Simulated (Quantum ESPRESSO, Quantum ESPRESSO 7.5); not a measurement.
# ordered ZnS(1-x)Se(x) in the cubic cell: a series in the share x of Se

Wanted: a table for ordered ZnS(1-x)Se(x) in the cubic cell against the share x of Se, and what can be fitted to it.

Program: Quantum ESPRESSO 7.5. Level of theory: plane-wave DFT, PBE, GBRV ultrasoft pseudopotentials. Results are calculated unless marked as measured.

## (1) Starting point

The structure is cubic, space group F-43m (No. 216). Conventional cell: a = 5.450 Å, b = 5.450 Å, c = 5.450 Å, α = 90.00°, β = 90.00°, γ = 90.00°. Nearest to Zn lie 4 S at 2.36 Å. Nearest to S lie 4 Zn at 2.36 Å. Farther neighbours and most contacts between anions are not listed.

Set-up: Conventional cubic cells; the three axes and the atoms relax, the angles stay right. pwcond (ikind = 0) gives the complex bands along [001] at three points across. Fixed occupations.

## (2) Variable-cell relaxation, 0

What the set-up leaves free in this member is relaxed.

File m0.relax.in:

```
&control
  prefix = 'm0.relax'
  outdir = './out'
  pseudo_dir = './pseudo'
  nstep = 60
  forc_conv_thr = 0.0004
  calculation = 'vc-relax'
/
&system
  ibrav = 0
  nat = 8
  ntyp = 2
  ecutwfc = 50
  ecutrho = 250
  occupations = 'fixed'
/
&electrons
  conv_thr = 1e-10
  mixing_beta = 0.6
  electron_maxstep = 120
/
&ions
/
&cell
  cell_dofree = 'xyz'
  press_conv_thr = 0.3
/
ATOMIC_SPECIES
  Zn  65.3800  zn_pbe_v1.uspp.F.UPF
  S   32.0600  s_pbe_v1.4.uspp.F.UPF
CELL_PARAMETERS angstrom
  5.45000000000000 0.00000000000000 0.00000000000000
  0.00000000000000 5.45000000000000 0.00000000000000
  0.00000000000000 0.00000000000000 5.45000000000000
ATOMIC_POSITIONS crystal
  Zn  0.000000000000 0.000000000000 0.000000000000
  Zn  0.500000000000 0.500000000000 0.000000000000
  Zn  0.500000000000 0.000000000000 0.500000000000
  Zn  0.000000000000 0.500000000000 0.500000000000
  S   0.250000000000 0.250000000000 0.250000000000
  S   0.750000000000 0.750000000000 0.250000000000
  S   0.750000000000 0.250000000000 0.750000000000
  S   0.250000000000 0.750000000000 0.750000000000
K_POINTS automatic
  4 4 4 0 0 0
```

The run is started by

```bash
OMP_NUM_THREADS=1 mpirun -n 4 pw.x -nk 4 -in m0.relax.in > m0.relax.out
```

What it wrote:

```text
Program PWSCF v.7.5 starts
[citation notice left out]

     Parallel version (MPI & OpenMP), running on       4 processor cores
     Number of MPI processes:                 4
     Threads/MPI process:                     1

     MPI processes distributed on     1 nodes
[...]
Current dimensions of program PWSCF are:
     Max number of different atomic species (ntypx) = 10
     Max number of k-points (npk) =  40000
     Max angular momentum in pseudopotentials (lmaxx) =  4
     Found identity + ( -0.5000 -0.5000  0.0000) symmetry
     This is a supercell, fractional translations are disabled
     Message from routine setup:
     using ibrav=0 with symmetry is DISCOURAGED, use correct ibrav instead

     K-points division:     npool     =       4
     Subspace diagonalization in iterative solution of the eigenvalue problem:
     a serial algorithm will be used

     G-vector sticks info
     --------------------
     sticks:   dense  smooth     PW     G-vecs:    dense   smooth      PW
     Sum        2093    1685    489                72743    52179    8217

     Using Slab Decomposition

     bravais-lattice index     =            0
     lattice parameter (alat)  =      10.2990  a.u.
     unit-cell volume          =    1092.4111 (a.u.)^3
     number of atoms/cell      =            8
     number of atomic types    =            2
     number of electrons       =       104.00
     number of Kohn-Sham states=           52
     kinetic-energy cutoff     =      50.0000  Ry
     charge density cutoff     =     250.0000  Ry
     scf convergence threshold =      1.0E-10
     mixing beta               =       0.6000
     number of iterations used =            8  plain     mixing
     energy convergence thresh.=      1.0E-04
     force convergence thresh. =      4.0E-04
     press convergence thresh. =      3.0E-01
     Exchange-correlation=  SLA  PW   PBX  PBC
                           (   1   4   3   4   0   0   0)
     nstep                     =           60

     celldm(1)=  10.299007  celldm(2)=   0.000000  celldm(3)=   0.000000
     celldm(4)=   0.000000  celldm(5)=   0.000000  celldm(6)=   0.000000

     crystal axes: (cart. coord. in units of alat)
               a(1) = (   1.000000   0.000000   0.000000 )
               a(2) = (   0.000000   1.000000   0.000000 )
               a(3) = (   0.000000   0.000000   1.000000 )

     reciprocal axes: (cart. coord. in units 2 pi/alat)
               b(1) = (  1.000000  0.000000  0.000000 )
               b(2) = (  0.000000  1.000000  0.000000 )
               b(3) = (  0.000000  0.000000  1.000000 )

     PseudoPot. # 1 for Zn read from file:
     ./pseudo/zn_pbe_v1.uspp.F.UPF
     Pseudo is Ultrasoft, Zval = 20.0
     Generated by new atomic code, or converted to UPF format
     Using radial grid of  943 points,  6 beta functions with:
                l(1) =   0
                l(2) =   0
                l(3) =   1
                l(4) =   1
                l(5) =   2
                l(6) =   2
     Q(r) pseudized with  8 coefficients,  rinner =    1.100   1.100   1.100
                                                       1.100   1.100

     PseudoPot. # 2 for S  read from file:
     ./pseudo/s_pbe_v1.4.uspp.F.UPF
     Pseudo is Ultrasoft + core correction, Zval =  6.0
     Generated by new atomic code, or converted to UPF format
     Using radial grid of  907 points,  6 beta functions with:
                l(1) =   0
                l(2) =   0
                l(3) =   1
                l(4) =   1
                l(5) =   2
                l(6) =   2
     Q(r) pseudized with  8 coefficients,  rinner =    1.300   1.300   1.300
                                                       1.300   1.300

     atomic species   valence    mass     pseudopotential
     Zn               20.00    65.38000     Zn( 1.00)
     S                 6.00    32.06000     S ( 1.00)

     24 Sym. Ops. (no inversion) found

   Cartesian axes

     site n.     atom                  positions (alat units)
         1        Zn     tau(   1) = (   0.0000000   0.0000000   0.0000000  )
         2        Zn     tau(   2) = (   0.5000000   0.5000000   0.0000000  )
         3        Zn     tau(   3) = (   0.5000000   0.0000000   0.5000000  )
         4        Zn     tau(   4) = (   0.0000000   0.5000000   0.5000000  )
         5        S      tau(   5) = (   0.2500000   0.2500000   0.2500000  )
         6        S      tau(   6) = (   0.7500000   0.7500000   0.2500000  )
         7        S      tau(   7) = (   0.7500000   0.2500000   0.7500000  )
         8        S      tau(   8) = (   0.2500000   0.7500000   0.7500000  )

     number of k points=    10
                       cart. coord. in units 2pi/alat
        k(    1) = (   0.0000000   0.0000000   0.0000000), wk =   0.0312500
        k(    2) = (   0.0000000   0.0000000   0.2500000), wk =   0.1875000
        k(    3) = (   0.0000000   0.0000000  -0.5000000), wk =   0.0937500
        k(    4) = (   0.0000000   0.2500000   0.2500000), wk =   0.3750000
        k(    5) = (   0.0000000   0.2500000  -0.5000000), wk =   0.3750000
        k(    6) = (   0.0000000  -0.5000000  -0.5000000), wk =   0.0937500
        k(    7) = (   0.2500000   0.2500000   0.2500000), wk =   0.2500000
        k(    8) = (   0.2500000   0.2500000  -0.5000000), wk =   0.3750000
        k(    9) = (   0.2500000  -0.5000000  -0.5000000), wk =   0.1875000
        k(   10) = (  -0.5000000  -0.5000000  -0.5000000), wk =   0.0312500

     Dense  grid:    72743 G-vectors     FFT dimensions: (  54,  54,  54)

     Smooth grid:    52179 G-vectors     FFT dimensions: (  48,  48,  48)

     Estimated max dynamical RAM per process >     139.42 MB

     Estimated total dynamical RAM >     504.41 MB

     Initial potential from superposition of free atoms

     starting charge     103.9993, renormalised to     104.0000
     Starting wfcs are   68 randomized atomic wfcs

     total cpu time spent up to now is        1.9 secs

     per-process dynamical memory:    77.3 Mb

     Self-consistent Calculation

     iteration #  1     ecut=    50.00 Ry     beta= 0.60
     Davidson diagonalization with overlap
     ethr =  1.00E-02,  avg # of iterations =  1.2

     Threshold (ethr) on eigenvalues was too large:
     Diagonalizing with lowered threshold

     Davidson diagonalization with overlap
     ethr =  4.08E-04,  avg # of iterations =  2.0

     total cpu time spent up to now is        5.8 secs

     total energy              =   -1942.93126342 Ry
     estimated scf accuracy    <       0.42577203 Ry

     iteration #  2     ecut=    50.00 Ry     beta= 0.60
[...]
Computing stress (Cartesian axis) and pressure

          total   stress  (Ry/bohr**3)                   (kbar)     P=       -0.41
  -0.00000280   0.00000000   0.00000000           -0.41        0.00        0.00
   0.00000000  -0.00000280   0.00000000            0.00       -0.41        0.00
   0.00000000   0.00000000  -0.00000280            0.00        0.00       -0.41

     Energy error            =      4.2E-05 Ry
     Gradient error          =      3.8E-09 Ry/Bohr
     Cell gradient error     =      4.1E-01 kbar

     number of scf cycles    =   3
     number of bfgs steps    =   2

     enthalpy           old  =   -1943.0884403913 Ry
     enthalpy           new  =   -1943.0884826736 Ry

     CASE: enthalpy          _new < enthalpy          _old

     new trust radius        =       0.0012946860 bohr
     new conv_thr            =            1.0E-12 Ry

     new unit-cell volume =   1085.48725 a.u.^3 (   160.85261 Ang^3 )
     density =      4.02363 g/cm^3

CELL_PARAMETERS (angstrom)
   5.438461289   0.000000000   0.000000000
   0.000000000   5.438461289   0.000000000
   0.000000000   0.000000000   5.438461289

ATOMIC_POSITIONS (crystal)
Zn               0.0000000000        0.0000000000        0.0000000000
Zn               0.5000000000        0.5000000000        0.0000000000
Zn               0.5000000000        0.0000000000        0.5000000000
Zn               0.0000000000        0.5000000000        0.5000000000
S                0.2499999982        0.2499999982        0.2499999982
S                0.7500000018        0.7500000018        0.2499999982
S                0.7500000018        0.2499999982        0.7500000018
S                0.2499999982        0.7500000018        0.7500000018

[...]
NEW-OLD atomic charge density approx. for the potential
     New effective cutoffs (rho, wfc):  250.43   50.20

     total cpu time spent up to now is       87.1 secs

     per-process dynamical memory:   101.9 Mb

[...]
!    total energy              =   -1943.08848357 Ry
[...]
Total force =     0.000000     Total SCF correction =     0.000000
[...]
Self-consistent Calculation

     iteration #  1     ecut=    50.00 Ry     beta= 0.60
     Davidson diagonalization with overlap
     ethr =  1.00E-06,  avg # of iterations =  8.9

     total cpu time spent up to now is      117.0 secs

     total energy              =   -1942.93738964 Ry
     estimated scf accuracy    <       0.42196211 Ry

[...]
iteration # 14     ecut=    50.00 Ry     beta= 0.60
[...]
End of self-consistent calculation

          k = 0.0000 0.0000 0.0000 (  6451 PWs)   bands (ev):

  -118.3483-118.3483-118.3483-118.3483 -72.5179 -72.5179 -72.5179 -72.5177
   -72.5177 -72.5177 -72.5177 -72.5177 -72.5177 -72.5177 -72.5177 -72.5177
    -6.5284  -5.3323  -5.3323  -5.3323   0.2141   0.2141   0.2141   0.2247
     0.2247   0.2247   0.5532   0.5532   0.5532   0.5532   0.5532   0.5532
     0.7025   0.7025   0.7740   0.7740   0.7740   0.9108   0.9108   0.9108
     2.0017   2.0017   2.0017   4.3320   4.3320   4.3320   4.3320   4.3320
     4.3320   6.4860   6.4860   6.4860

          k = 0.0000 0.0000 0.2505 (  6495 PWs)   bands (ev):

  -118.3483-118.3483-118.3483-118.3483 -72.5179 -72.5179 -72.5179 -72.5178
   -72.5178 -72.5178 -72.5178 -72.5178 -72.5178 -72.5177 -72.5177 -72.5176
    -6.3775  -5.5370  -5.3295  -5.3295   0.1992   0.2075   0.2624   0.2624
     0.2853   0.2853   0.4917   0.4917   0.5196   0.5196   0.5727   0.5727
     0.6870   0.7130   0.7391   0.7474   0.7474   0.7635   0.9978   0.9978
     1.9949   1.9949   2.6593   4.0694   4.0694   4.0798   4.0798   4.6002
     4.6002   5.4212   6.0913   6.0913

          k = 0.0000 0.0000-0.5011 (  6480 PWs)   bands (ev):

  -118.3483-118.3483-118.3483-118.3483 -72.5179 -72.5179 -72.5179 -72.5179
   -72.5177 -72.5177 -72.5177 -72.5177 -72.5177 -72.5177 -72.5177 -72.5177
    -5.9835  -5.9835  -5.3267  -5.3267   0.1850   0.1850   0.3581   0.3581
     0.3656   0.3656   0.3656   0.3656   0.4944   0.4944   0.6500   0.6500
     0.6655   0.6655   0.6663   0.6663   0.7383   0.7383   1.0825   1.0825
     1.9865   1.9865   3.8276   3.8276   3.8457   3.8457   3.9414   3.9414
     5.2889   5.2889   5.2889   5.2889

          k = 0.0000 0.2505 0.2505 (  6500 PWs)   bands (ev):

  -118.3483-118.3483-118.3483-118.3483 -72.5179 -72.5179 -72.5179 -72.5178
   -72.5178 -72.5178 -72.5178 -72.5178 -72.5177 -72.5177 -72.5176 -72.5176
    -6.2407  -5.5021  -5.5021  -5.3551   0.2361   0.2698   0.2792   0.2792
     0.2868   0.3126   0.4503   0.4503   0.4952   0.5228   0.5228   0.6034
     0.6879   0.7137   0.7360   0.7469   0.7469   0.8026   0.8026   1.0328
     1.9557   2.4679   2.4679   3.4664   4.1963   4.1963   4.5210   4.6333
     4.6333   4.7343   5.6598   6.2893

          k = 0.0000 0.2505-0.5011 (  6452 PWs)   bands (ev):

  -118.3483-118.3483-118.3483-118.3483 -72.5178 -72.5178 -72.5178 -72.5178
   -72.5178 -72.5178 -72.5177 -72.5177 -72.5177 -72.5177 -72.5176 -72.5176
    -5.8892  -5.8892  -5.4239  -5.4239   0.2541   0.2541   0.3527   0.3527
     0.3576   0.3576   0.3798   0.3798   0.4340   0.4340   0.6432   0.6432
     0.6819   0.6819   0.6984   0.6984   0.7387   0.7387   0.9339   0.9339
     2.0898   2.0898   3.3890   3.3890   3.5819   3.5819   4.7898   4.7898
     4.8348   4.8348   5.6121   5.6121

          k = 0.0000-0.5011-0.5011 (  6496 PWs)   bands (ev):

  -118.3483-118.3483-118.3483-118.3483 -72.5178 -72.5178 -72.5178 -72.5178
   -72.5178 -72.5178 -72.5178 -72.5178 -72.5177 -72.5177 -72.5177 -72.5177
    -5.6581  -5.6581  -5.6581  -5.6581   0.3453   0.3453   0.3453   0.3453
     0.3754   0.3754   0.3754   0.3754   0.5056   0.5056   0.5056   0.5056
     0.6886   0.6886   0.6886   0.6886   0.7620   0.7620   0.7620   0.7620
     2.5952   2.5952   2.5952   2.5952   4.0483   4.0483   4.0483   4.0483
     5.6095   5.6095   5.6095   5.6095

[...]
highest occupied level (ev):     6.4860

!    total energy              =   -1943.08831069 Ry
     estimated scf accuracy    <          9.6E-13 Ry

     The total energy is the sum of the following terms:
     one-electron contribution =   -1828.33154014 Ry
     hartree contribution      =     940.92837220 Ry
     xc contribution           =    -202.74309994 Ry
     ewald contribution        =    -852.94204280 Ry

     convergence has been achieved in  14 iterations

     Forces acting on atoms (cartesian axes, Ry/au):

     atom    1 type  1   force =     0.00000000    0.00000000    0.00000000
     atom    2 type  1   force =     0.00000000    0.00000000    0.00000000
     atom    3 type  1   force =     0.00000000    0.00000000    0.00000000
     atom    4 type  1   force =     0.00000000    0.00000000    0.00000000
     atom    5 type  2   force =    -0.00000004   -0.00000004   -0.00000004
     atom    6 type  2   force =     0.00000004    0.00000004   -0.00000004
     atom    7 type  2   force =     0.00000004   -0.00000004    0.00000004
     atom    8 type  2   force =    -0.00000004    0.00000004    0.00000004

     Total force =     0.000000     Total SCF correction =     0.000000
     SCF correction compared to forces is large: reduce conv_thr to get better values

     Computing stress (Cartesian axis) and pressure

          total   stress  (Ry/bohr**3)                   (kbar)     P=       -0.09
  -0.00000063   0.00000000   0.00000000           -0.09        0.00        0.00
   0.00000000  -0.00000063   0.00000000            0.00       -0.09        0.00
   0.00000000   0.00000000  -0.00000063            0.00        0.00       -0.09

[...]
=------------------------------------------------------------------------------=
   JOB DONE.
=------------------------------------------------------------------------------=
```

Wall time 2.5 min (4 MPI ranks of Arm Neoverse V1, shared host); peak memory 0.65 GiB; 10 min of CPU time.

Relaxation path:

| step | energy less that of the first step (eV) | largest force (eV/Å) | volume (Å³) |
| --- | --- | --- | --- |
| 1 | 0.0000 | 0.0000 | 161.88 |
| 2 | -0.0009 | 0.0000 | 161.51 |
| 3 | -0.0014 | 0.0000 | 160.95 |
| 4 | -0.0014 | 0.0000 | 160.85 |
| 5 | 0.0009 | 0.0000 | 160.85 |

| conventional cell, symmetrised | before | after | change |
| --- | --- | --- | --- |
| a (Å) | 5.450 | 5.438 | -0.2 % |
| b (Å) | 5.450 | 5.438 | -0.2 % |
| c (Å) | 5.450 | 5.438 | -0.2 % |
| volume (Å³/atom) | 20.23 | 20.11 | -0.6 % |

 The last row is no step: it is a fresh SCF in the final cell with a new plane-wave basis, +2 meV from the row before.

This step gave:

- free energy: -26437.0633 eV
- valence top, on the run's zero: 6.486 eV

(Continued in part 2 of 7.)

[Logs are printed without paths, hosts, clocks, repeated set-up lines and the standing remarks that a program may print on its own settings, such as how far it seeks lower states.]

[Hosts, paths, dates, database ids (printed as entryN), source tags and the programs' standing remarks are cut or masked in the printed files.]

[Maps of the electrostatic potential energy from the unnamed code leave out the sawtooth potential of an applied field or a dipole correction, so their vacuum need not be flat; planar profiles and work functions include it.]
